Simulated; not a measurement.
## Phonon-limited resistivity of Mg(0001) film of 2 layers

The plan: relax Mg(0001) film of 2 layers, check its phonons, and, if the lattice is stable, compute its Eliashberg function and ρ(T).

Program: an electronic-structure code. Level of theory: DFT PBEsol, scalar-relativistic, plane waves, PAW, in the first sound run; inputs show where later runs differ. Results are calculated unless marked as measured.

## 1. The structure

The cell holds 2 atoms: 2 Mg. Its edges and angles: a = 3.204 Å, b = 3.204 Å, c = 13.616 Å, α = 90.0°, β = 90.0°, γ = 120.0°. It derives from Mg. Vacuum lies along c.

## 2. Relaxing cell and atoms

The structure is brought to rest under this functional.

input.yaml

```yaml
crystal:
  lattice:
    - [3.2041, 0.0, 0.0]
    - [-1.60205, 2.77483, 0.0]
    - [0.0, 0.0, 13.61613]
  atoms:
    - { symbol: Mg, position: [0.33333333, 0.66666667, 0.40393258] }
    - { symbol: Mg, position: [0.66666667, 0.33333333, 0.59606742] }
  periodic: [true, true, false]
kpoints:
  mp_grid: { grid: [12, 12, 1] }
hamiltonian:
  xc: pbesol
scf:
  occupations: { method: gaussian, width: 0.1 }
output:
  forces: true
  stress: true
  eigenvalues: true
  write_density: true
  write_potential: true
  elf: true
  volumetric_format: npy
relax:
  adjacent_minimum: "off"
  f_tol: 0.005
  max_steps: 80
  cell: { stress_2d_tol: 0.02 }
```

Launch:

```bash
> dft run input.yaml --threads 4 --pin off --max-ram 16384MiB --backend cpu --events-out ev --progress --plain --runs-dir out
```

Numbers of over 12 decimals in the logs are rounded to 6 here.

The log of the run:

```text
Warning: crystal.periodic: the lattice vector that does not repeat stood 0.000° off the slab's normal, 13.616 Å along it as the deck builds it. The run solves the slab on a vector along the normal, 29.032 Å long, with every atom where it was (on the deck's vector they left 11.00 Å outside them, and the widest stretch free of ions among them is 2.62 Å). A fractional position that the run reports is one of the run's ce [...]
crystal.periodic: the lattice vector that does not repeat stood 0.000° off the slab's normal, 13.616 Å along it as the deck builds it. The run solves the slab on a vector along the normal, 29.032 Å long, with every atom where it was (on the deck's vector they left 11.00 Å outside them, and the widest stretch free of ions among them is 2.62 Å). A fractional position that the run reports is one of the run's cell, which [...]
Engine: dft, aarch64-unknown-linux-gnu
Pseudopotentials: kind: paw
Pseudopotential: Mg, paw, valence charge 10, recommended cutoff 420 eV (normal), Mg.paw
Functional definition: PBEsol
  exchange = pbesol_x
  correlation = pbesol_c
Crystal: 2 atoms, lattice volume = 258.121 Å³
Basis set: ecut = 420 eV, 5113 PW (Γ), exchange–correlation on 48×48×400 points (8 copies of the dense FFT grid, shifted against one another)
Bands: 14, of which v1, the nominal top of the filled ones, is band 10 counted from 1 (9 counted from 0)
Symmetry: 12 space group operations
Space group: P-3m1 (ITA 164), of the structure as read, at distance tolerance 6.4e-5 Å
k-points: 19 of 144
Non-local potential: Mg, projectors of the file, l = 0: 3, l = 1: 2, l = 2: 1
PAW form: soft (Blöchl's): semilocal exchange-correlation on the pseudo side does not see the compensation charge
PAW frozen core: Mg, regenerated for the run's functional, and the local potential with it (the file was generated under x = pbe(κ = 0.804, μ = 0.219515), c = pbe(β = 0.066725))
PAW one-centre angular grid: Mg, 110 points (default); XC on 64 Gauss nodes
Initial density: superposition of atomic densities (neutral atoms: chi_scale 0, normalization atom), corrected by the library's trained network
Initial wavefunctions: pseudopotential atomic-orbital guess
Functional: x = pbesol(κ = 0.804, μ = 0.123457), c = pbesol(β = 0.046)
SCF iter   1: F=—  HF=-3823.381904 eV  |F-HF|=—  |Δ(HF+E_count)|=         —  Δρ=9.34e-4  dr2=5.24e-3  ethr=1.77e-3  ⟨swp⟩=9.8  Hψ=2097  notcnv=0
preconditioner: auto → LDOS  [insulator: Δε(μ)=0.220 eV  Ē_g=5.366 eV  σ=0.100 eV  W_gap=0.77  n_scr=16 (ndim 8)  ℏωp=4.6 eV  f_vac=0.735  D(μ)=0.88/eV (n_scr^D=6)  ε∞_Penn≈1.7  β→1.0]
SCF iter   2: F=—  HF=-3823.381770 eV  |F-HF|=—  |Δ(HF+E_count)|=   1.35e-4  Δρ=5.77e-4  dr2=3.09e-3  ethr=2.62e-5  ⟨swp⟩=2.5  Hψ=679  notcnv=0
SCF iter   3: F=—  HF=-3823.380945 eV  |F-HF|=—  |Δ(HF+E_count)|=   8.25e-4  Δρ=1.24e-4  dr2=1.11e-4  ethr=1.54e-5  ⟨swp⟩=2.8  Hψ=464  notcnv=0
SCF iter   4: F=—  HF=-3823.380941 eV  |F-HF|=—  |Δ(HF+E_count)|=   4.17e-6  Δρ=2.29e-5  dr2=3.52e-6  ethr=5.54e-7  ⟨swp⟩=2.1  Hψ=338  notcnv=0
SCF iter   5: F=—  HF=-3823.380921 eV  |F-HF|=—  |Δ(HF+E_count)|=   2.00e-5  Δρ=7.49e-6  dr2=7.35e-8  ethr=1.76e-8  ⟨swp⟩=2.7  Hψ=350  notcnv=0
iter 6 did not close the SCF: its close was put off until two iterations running show no level that it waits for move by more than its bar (scf_convergence_deferred on its scf_iter line)
SCF iter   6: F=-3823.380921 eV  HF=-3823.380921 eV  |F-HF|=3.94e-9  |Δ(HF+E_count)|=   8.57e-8  Δρ=1.70e-6  dr2=1.45e-8  ethr=3.68e-10  ⟨swp⟩=12.5  Hψ=2517  notcnv=0
SCF iter   7: F=-3823.380921 eV  HF=-3823.380921 eV  |F-HF|=2.54e-9  |Δ(HF+E_count)|=   8.49e-9  Δρ=2.60e-7  dr2=2.49e-10  ethr=7.26e-11  ⟨swp⟩=7.7  Hψ=1614  notcnv=0
SCF 1 converged in 7 iterations: F = -3823.380921 eV  dr2 = 2.49e-10
  greatest PAW one-centre occupation: 1.000 electrons in one spin orbital (limit 2), on the Mg atom at site 1 (counted from 0), in its partial waves of l = 0
relax step   1: F+E_penalty+E_count = -3823.38092078 eV  Δ(F+E_penalty+E_count) = +0.000e0 eV  max|allowed force component| = 8.169e-2 eV/Å  Δτ_max = 0.0000 Å  P = -2.180 N/m  Ω = 258.121 Å³  fix = [c, alpha, beta]  reactions: c -0.000 N/m  (7 SCF iters, dr2 threshold 1.00e-7 eV, accepted)
Crystal: 2 atoms, lattice volume = 248.485 Å³
Basis set: ecut = 420 eV, 4801 PW (Γ), exchange–correlation on 48×48×400 points (8 copies of the dense FFT grid, shifted against one another)
Initial density: handed on by an earlier stage of this run
Initial wavefunctions: those handed on with the density
iter 1 solved again at ethr=1.21e-5 eV; its pass at ethr=3.10e-3 eV (dr2=2.42e-3 eV) is discarded
SCF iter   1: F=—  HF=-3823.419562 eV  |F-HF|=—  |Δ(HF+E_count)|=         —  Δρ=5.08e-4  dr2=2.45e-3  ethr=1.21e-5  ⟨swp⟩=3.5  Hψ=2255  notcnv=0
preconditioner: auto → LDOS  [insulator: Δε(μ)=0.253 eV  Ē_g=5.464 eV  σ=0.100 eV  W_gap=0.76  n_scr=16 (ndim 8)  ℏωp=4.7 eV  f_vac=0.735  D(μ)=0.84/eV (n_scr^D=6)  ε∞_Penn≈1.7  β→1.0]
SCF iter   2: F=—  HF=-3823.418816 eV  |F-HF|=—  |Δ(HF+E_count)|=   7.46e-4  Δρ=1.36e-4  dr2=8.81e-5  ethr=1.21e-5  ⟨swp⟩=1.8  Hψ=323  notcnv=0
SCF iter   3: F=—  HF=-3823.418837 eV  |F-HF|=—  |Δ(HF+E_count)|=   2.17e-5  Δρ=3.87e-5  dr2=2.26e-5  ethr=4.41e-7  ⟨swp⟩=2.6  Hψ=378  notcnv=0
SCF iter   4: F=—  HF=-3823.418834 eV  |F-HF|=—  |Δ(HF+E_count)|=   3.45e-6  Δρ=1.20e-5  dr2=5.78e-7  ethr=1.13e-7  ⟨swp⟩=2.0  Hψ=308  notcnv=0
SCF iter   5: F=-3823.418835 eV  HF=-3823.418835 eV  |F-HF|=1.23e-8  |Δ(HF+E_count)|=   6.26e-7  Δρ=2.23e-6  dr2=7.46e-9  ethr=1.00e-9  ⟨swp⟩=16.5  Hψ=2370  notcnv=0
SCF 2 converged in 5 iterations: F = -3823.418835 eV  dr2 = 7.46e-9
relax step   2: F+E_penalty+E_count = -3823.41883455 eV  Δ(F+E_penalty+E_count) = -3.791e-2 eV  max|allowed force component| = 1.376e-2 eV/Å  Δτ_max = 0.0332 Å  P = -1.221 N/m  Ω = 248.485 Å³  energy of the carried Pulay correction = +2.148e-5 eV  fix = [c, alpha, beta]  reactions: c -0.000 N/m  (5 SCF iters, dr2 threshold 2.00e-7 eV, accepted)
Crystal: 2 atoms, lattice volume = 233.096 Å³
Basis set: ecut = 420 eV, 4513 PW (Γ), exchange–correlation on 48×48×400 points (8 copies of the dense FFT grid, shifted against one another)
iter 1 solved again at ethr=6.48e-5 eV; its pass at ethr=3.10e-3 eV (dr2=1.30e-2 eV) is discarded
SCF iter   1: F=—  HF=-3823.421015 eV  |F-HF|=—  |Δ(HF+E_count)|=         —  Δρ=8.81e-4  dr2=1.34e-2  ethr=6.48e-5  ⟨swp⟩=2.2  Hψ=2296  notcnv=0
preconditioner: auto → LDOS  [insulator: Δε(μ)=0.175 eV  Ē_g=5.742 eV  σ=0.100 eV  W_gap=0.71  n_scr=16 (ndim 8)  ℏωp=4.9 eV  f_vac=0.736  D(μ)=1.10/eV (n_scr^D=8)  ε∞_Penn≈1.7  β→1.0]
SCF iter   2: F=—  HF=-3823.417656 eV  |F-HF|=—  |Δ(HF+E_count)|=   3.36e-3  Δρ=4.58e-4  dr2=1.19e-3  ethr=6.48e-5  ⟨swp⟩=2.3  Hψ=374  notcnv=0
SCF iter   3: F=—  HF=-3823.417734 eV  |F-HF|=—  |Δ(HF+E_count)|=   7.74e-5  Δρ=9.41e-5  dr2=1.28e-4  ethr=5.93e-6  ⟨swp⟩=3.0  Hψ=428  notcnv=0
SCF iter   4: F=—  HF=-3823.417707 eV  |F-HF|=—  |Δ(HF+E_count)|=   2.65e-5  Δρ=2.17e-5  dr2=5.75e-6  ethr=6.40e-7  ⟨swp⟩=2.1  Hψ=322  notcnv=0
iter 5 did not close the SCF: its close was put off until two iterations running show no level that it waits for move by more than its bar (scf_convergence_deferred on its scf_iter line)
SCF iter   5: F=-3823.417707 eV  HF=-3823.417707 eV  |F-HF|=4.56e-8  |Δ(HF+E_count)|=   2.20e-7  Δρ=3.85e-6  dr2=1.77e-7  ethr=1.00e-9  ⟨swp⟩=15.3  Hψ=2609  notcnv=0
iter 6 did not close the SCF: its close was put off until two iterations running show no level that it waits for move by more than its bar (scf_convergence_deferred on its scf_iter line)
SCF iter   6: F=-3823.417707 eV  HF=-3823.417707 eV  |F-HF|=6.52e-9  |Δ(HF+E_count)|=   1.50e-8  Δρ=1.69e-6  dr2=4.66e-9  ethr=8.86e-10  ⟨swp⟩=9.0  Hψ=1788  notcnv=0
SCF iter   7: F=-3823.417707 eV  HF=-3823.417707 eV  |F-HF|=2.09e-9  |Δ(HF+E_count)|=   6.52e-9  Δρ=3.12e-7  dr2=3.00e-10  ethr=2.33e-11  ⟨swp⟩=7.8  Hψ=1618  notcnv=0
SCF 3 converged in 7 iterations: F = -3823.417707 eV  dr2 = 3.00e-10
relax step   3: F+E_penalty+E_count = -3823.41770698 eV  Δ(F+E_penalty+E_count) = +1.128e-3 eV  max|allowed force component| = 1.785e-1 eV/Å  Δτ_max = 0.0498 Å  P = +0.957 N/m  Ω = 233.096 Å³  energy of the carried Pulay correction = +5.753e-5 eV  fix = [c, alpha, beta]  (7 SCF iters, dr2 threshold 2.00e-7 eV, rejected (line search))
[...]
relax step   4: F+E_penalty+E_count = -3823.43133048 eV  Δ(F+E_penalty+E_count) = -1.250e-2 eV  max|allowed force component| = 5.633e-4 eV/Å  Δτ_max = 0.0020 Å  P = -0.244 N/m  Ω = 240.729 Å³  energy of the carried Pulay correction = +3.937e-5 eV  fix = [c, alpha, beta]  reactions: c -0.000 N/m  (8 SCF iters, accepted)
[...]
relax step   5: F+E_penalty+E_count = -3823.43176846 eV  Δ(F+E_penalty+E_count) = -4.380e-4 eV  max|allowed force component| = 9.925e-4 eV/Å  Δτ_max = 0.0009 Å  P = +0.065 N/m  Ω = 238.511 Å³  energy of the carried Pulay correction = +4.459e-5 eV  fix = [c, alpha, beta]  reactions: c +0.000 N/m  (4 SCF iters, dr2 threshold 9.38e-8 eV, accepted)
[...]
relax step   6: F+E_penalty+E_count = -3823.43179951 eV  Δ(F+E_penalty+E_count) = -3.105e-5 eV  max|allowed force component| = 5.753e-4 eV/Å  Δτ_max = 0.0007 Å  P = -0.001 N/m  Ω = 238.974 Å³  energy of the carried Pulay correction = +4.349e-5 eV  fix = [c, alpha, beta]  reactions: c -0.000 N/m  (4 SCF iters, dr2 threshold 6.56e-9 eV, accepted)
Initial wavefunctions: pseudopotential atomic-orbital guess (no wavefunctions were taken with the density)
iter 1 solved again at ethr=2.60e-6 eV; its pass at ethr=3.10e-3 eV (dr2=5.21e-4 eV) is discarded
SCF iter   1: F=—  HF=-3823.431739 eV  |F-HF|=—  |Δ(HF+E_count)|=         —  Δρ=8.86e-6  dr2=2.72e-8  ethr=2.60e-6  ⟨swp⟩=3.7  Hψ=2791  notcnv=0
eigensolver tolerance schedule: the retry pair's looser diagonalisation over-reported the residual by 19147.93 of it (diagonalisation noise at an unbounded share of the residual, at the tolerance the schedule requests for it); recorded, not acted on — ethr = c·dr2/N_el stays at c = 1.0e-1
preconditioner: auto → LDOS  [insulator: Δε(μ)=0.163 eV  Ē_g=5.553 eV  σ=0.100 eV  W_gap=0.68  n_scr=16 (ndim 8)  ℏωp=4.8 eV  f_vac=0.735  D(μ)=1.10/eV (n_scr^D=8)  ε∞_Penn≈1.7  β→1.0]
SCF iter   2: F=—  HF=-3823.431742 eV  |F-HF|=—  |Δ(HF+E_count)|=   2.70e-6  Δρ=2.77e-6  dr2=7.66e-9  ethr=1.36e-10  ⟨swp⟩=4.7  Hψ=676  notcnv=0
SCF iter   3: F=—  HF=-3823.431742 eV  |F-HF|=—  |Δ(HF+E_count)|=   6.92e-9  Δρ=6.25e-7  dr2=2.85e-10  ethr=3.83e-11  ⟨swp⟩=2.0  Hψ=476  notcnv=0
SCF iter   4: F=—  HF=-3823.431742 eV  |F-HF|=—  |Δ(HF+E_count)|=  4.03e-10  Δρ=8.51e-8  dr2=1.39e-11  ethr=1.43e-12  ⟨swp⟩=3.4  Hψ=474  notcnv=0
SCF iter   5: F=—  HF=-3823.431742 eV  |F-HF|=—  |Δ(HF+E_count)|=  2.79e-10  Δρ=2.00e-8  dr2=2.42e-12  ethr=1.00e-12  ⟨swp⟩=10.5  Hψ=1599  notcnv=0
SCF iter   6: F=-3823.431742 eV  HF=-3823.431742 eV  |F-HF|=1.64e-11  |Δ(HF+E_count)|=  1.68e-11  Δρ=3.89e-9  dr2=5.90e-14  ethr=1.00e-12  ⟨swp⟩=6.2  Hψ=1023  notcnv=0
SCF 7 converged in 6 iterations: F = -3823.431742 eV  dr2 = 5.90e-14
relax step   7: F+E_penalty+E_count = -3823.43174155 eV  Δ(F+E_penalty+E_count) = +5.797e-5 eV  max|allowed force component| = 5.830e-4 eV/Å  Δτ_max = 0.0000 Å  P = +0.000 N/m  Ω = 238.974 Å³  fix = [c, alpha, beta]  reactions: c +0.000 N/m  stress off target by 2.25e-4 N/m on what of the cell is left free  SCF on the basis re-selected at this cell (its energy is not comparable with the rows above)  (6 SCF iters)
basis re-selected at this cell: Δ(F+E_penalty+E_count) = +5.797e-5 eV, ΔP = +0.001 N/m vs the last step (what re-selecting the basis moved, of the pressure what is left beyond the Pulay correction that the steps carried, after the strain that the cell walked since its last selection, with what the two solves' SCF thresholds leave and, on support functions, any second-order correction that the steps lacked; it is no m [...]
SCF converged after 6 iterations
Free energy (F): -3823.431742 eV
Harris-Foulkes:  -3823.431742 eV  (|F-HF|=1.64e-11)
Internal energy: -3823.426220 eV  (E = F + TS)
E sigma→0 (E₀):  -3823.428981 eV
Entropy (-TS):   -0.005521 eV (-2.761 meV/atom)
Fermi energy:    -3.799218 eV
--- Per-component energies (eV) ---
  E_band       = -898.910386
  E_kinetic    = 149.019890
  E_local      = -28060.603639  (includes V_loc(G=0)·N_el)
  E_nonlocal   = 193.047100
  E_hartree    = 13472.721666
  E_xc         = -55.325032
  E_vxc        = -71.717150  (∫ρ·V_xc dr)
  E_paw        = -562.709570  (= ΣΔE_a)
  E_vpaw       = -54.099935  (= ΣTr[D̂ρ^β])
  E_aug_tail   = -0.000004  (compensation charges beyond the density's cutoff)
  E_ewald      = 11040.305644
  E_core_change = 0.117725  (= ΣΔE_core)
  E_smearing   = -0.005521  (= −TS)
  E_closure    = -0.000000  (closes the sum)
  Σ components = -3823.431742   (vs F -3823.431742, Δ=0.00e0)
--- Forces (eV/Å), atoms counted from 1 ---
  atom   1  Mg    -0.00000000     0.00000000    -0.00058302
  atom   2  Mg    -0.00000000    -0.00000000     0.00058302
  max |Σ_I F_I| component: 9.25e-18 eV/Å
--- 2D stress c σ (N/m, compression-positive) ---
        0.000225      -0.000000       0.000000
       -0.000000       0.000225       0.000000
        0.000000       0.000000       0.000000
  P = ½ c Tr σ = 0.0002 N/m
--- Band table (eV; the first three rows and the last of 19) ---
  k-point 0: bands = [... 6 lower, -46.3335, -46.3335, -9.9902, -7.6868, -4.6448, -1.6762 (-1.6763°), -0.3202, 0.2352]
  k-point 1: bands = [... 6 lower, -46.3359, -46.3340, -9.8436, -7.5411, -4.5068, -1.5350 (-1.5351°), -0.1755, 0.3798]
  k-point 2: bands = [... 6 lower, -46.3377, -46.3355, -9.4055, -7.1060, -4.0926, -1.1157 (-1.1158°), 0.2575, 0.8118]
  k-point 18: bands = [... 6 lower, -46.3592, -46.3577, -3.4522, -3.2506, -3.2506, -1.4441, -0.2482, -0.2482]
  ° read free of the cell's end (the report's vacuum.weakly_bound_levels)
--- Relaxed structure (6 steps of the walk, 5 accepted, 1 SCFs on fresh bases) ---
  F+E_penalty+E_count = -3823.43174155 eV   max|allowed force component| = 5.830e-4 eV/Å   (the final SCF, on the basis selected at the relaxed cell)
  cell:  # Å, volume = 238.9742 Å³
    - [3.082973, 0.0, 0]
    - [-1.541486, 2.669933, 0]
    - [0, 0, 29.032266]
  atoms:
    - { symbol: Mg, position: [0.333333, 0.666667, 0.188360] }
    - { symbol: Mg, position: [0.666667, 0.333333, 0.280640] }
```

The job ended after 8.4 s (4 threads of Arm Neoverse V1, shared host; peak memory 0.49 GiB).

Relaxation path:

```csv
step,energy less that of the first step (eV),largest force component (eV/Å),volume (Å³)
1,0.0000,0.0817,258.12
2,-0.0379,0.0138,248.48
3,-0.0368,0.1785,233.10
4,-0.0504,0.0006,240.73
5,-0.0508,0.0010,238.51
6,-0.0509,0.0006,238.97
7*,-0.0508,0.0006,238.97
```

Relaxation steps marked * repeat the geometry before them on a plane-wave basis chosen anew for their cell, so energy and pressure can jump there. Relaxation step 3 was tried and not accepted.

The run keeps the 12 symmetry operations that it works with, so distortions that break them were not tested.

| cell as run | before | after | change |
| --- | --- | --- | --- |
| a (Å) | 3.204 | 3.083 | -3.8 % |
| b (Å) | 3.204 | 3.083 | -3.8 % |

The atoms that moved most (Å, along periodic axes as changes of fractional coordinates times the final cell, across vacuum about the mean position):

```csv
atom,dx,dy,dz,length
Mg1,0.000,0.000,-0.031,0.031
Mg2,0.000,0.000,0.031,0.031
```

The relaxed structure:

```
Mg
1.0
     3.08297    0.00000    0.00000
    -1.54149    2.66993    0.00000
     0.00000    0.00000   29.03227
Mg
2
Direct
  0.33333 0.66667 0.18836
  0.66667 0.33333 0.28064
```

This step gave:

* metallic on mesh: yes
* gap on the k-mesh: 0 eV

ELF in the ca plane at fractional y = 0.333, with atoms of Mg within 0.2 Å of it. It is the smooth field of the valence electrons, not physical close to the nuclei.

Ten even steps from '0' (0.00) to '9' (0.81), each cell a mean:
```
00000000124677555654112112442100000000000000
00000000124789998763144420232100000000000000
00000000125789999762143430232100000000000000
00000000124789988763034420332100000000000000
00000000124676444554211113542100000000000000
00000000124553111345554567642100000000000000
00000000123542000245678888753100000000000000
00000000124553111355543356642100000000000000
```
Columns run along c (16.0 Å, from fractional 0.00 to 0.55 of the cell), rows up along a (3.1 Å). Atoms in or near the plane, at fractional coordinates: Mg at (0.28, 0.67).

Valence density in the ca plane at fractional y = 0.333, with atoms of Mg within 0.2 Å of it. It is the smooth field of the valence electrons, not physical close to the nuclei.

Ten steps, logarithmic in the rise over the least value, from '0' (0 e/Å³) to '9' (24 e/Å³), each cell a mean:
```
00000000000000000000012210000000000000000000
00000000000000000000158730000000000000000000
00000000000000000000169950000000000000000000
00000000000000000000147630000000000000000000
00000000000000000000011100000000000000000000
00000000000000010000000000000000000000000000
00000000000000110000000000000000000000000000
00000000000000000000000000000000000000000000
```
Columns run along c (16.0 Å, from fractional 0.00 to 0.55 of the cell), rows up along a (3.1 Å). Atoms in or near the plane, at fractional coordinates: Mg at (0.28, 0.67).

Electrostatic potential energy in the ca plane at fractional y = 0.333, with atoms of Mg within 0.2 Å of it. With pseudopotentials it is smooth inside the atoms' cores, unlike the true potential.

Ten even steps from '0' (-28 eV) to '9' (0 eV), each cell a mean:
```
99999999999998878898752357899999999999999999
99999999999999889998500016899999999999999999
99999999999999999997400005899999999999999999
99999999999999888998500026899999999999999999
99999999999998778888753468999999999999999999
99999999999987666889887789999999999999999999
99999999999987656789988889999999999999999999
99999999999987667889887788999999999999999999
```
Columns run along c (16.0 Å, from fractional 0.00 to 0.55 of the cell; values clipped at the 3rd and 97th percentile), rows up along a (3.1 Å). Atoms in or near the plane, at fractional coordinates: Mg at (0.28, 0.67).

The relaxation ends with a largest force component of 5.8e-4 eV/Å.

## 3. Relaxing tightly for phonons

Residual forces and stress shift phonon frequencies, so the cell is relaxed again, with tight thresholds and the mesh and smearing of this input.

input.yaml

```yaml
crystal:
  lattice:
    - [3.0829728887, 0.0, 0.0]
    - [-1.5414864443, 2.6699328408, 0.0]
    - [0.0, 0.0, 29.0322659179]
  atoms:
    - { symbol: Mg, position: [0.3333333333, 0.6666666667, 0.1883597376] }
    - { symbol: Mg, position: [0.6666666667, 0.3333333333, 0.2806401688] }
  periodic: [true, true, false]
kpoints:
  mp_grid: { grid: [12, 12, 1] }
hamiltonian:
  xc: pbesol
scf:
  occupations: { method: methfessel_paxton, width: 0.2 }
output:
  forces: true
  stress: true
  eigenvalues: true
relax:
  adjacent_minimum: "off"
  f_tol: 0.001
  max_steps: 60
  cell: { stress_2d_tol: 0.002 }
```

The log of the run:

```text
[the first part of the log is left out]
  E_vxc        = -71.720749  (∫ρ·V_xc dr)
  E_paw        = -562.705153  (= ΣΔE_a)
  E_vpaw       = -54.090677  (= ΣTr[D̂ρ^β])
  E_aug_tail   = -0.000004  (compensation charges beyond the density's cutoff)
  E_ewald      = 11048.837294
  E_core_change = 0.117725  (= ΣΔE_core)
  E_smearing   = -0.001406  (= −TS)
  E_closure    = 0.000000  (closes the sum)
  Σ components = -3823.429392   (vs F -3823.429392, Δ=0.00e0)
--- Forces (eV/Å), atoms counted from 1 ---
[...]
0.000000      -0.000000       0.000000
  P = ½ c Tr σ = 0.0012 N/m
--- Band table (eV; the first three rows and the last of 19) ---
[...]
° read free of the cell's end (the report's vacuum.weakly_bound_levels)
--- Relaxed structure (4 steps of the walk, 4 accepted, 1 SCFs on fresh bases) ---
[...]
cell:  # Å, volume = 238.8710 Å³
    - [3.082307, -2.8861290063877794e-11, 0]
    - [-1.541154, 2.669356, 0]
    - [0, 0, 29.0322659179]
  atoms:
    - { symbol: Mg, position: [0.333333, 0.666667, 0.188412] }
    - { symbol: Mg, position: [0.666667, 0.333333, 0.280588] }
```

It took 5.3 s on 4 threads; peak memory 0.48 GiB.

Little changed from the start: no atom moved by 0.005 Å and no cell edge by 0.1 %.

(Continued in part 2 of 3.)

[Logs are printed without paths, hosts, clocks, repeated set-up lines and the standing remarks that a program may print on its own settings, such as how far it seeks lower states.]

[Hosts, paths, dates, database ids (printed as entryN), source tags and the programs' standing remarks are cut or masked in the printed files.]
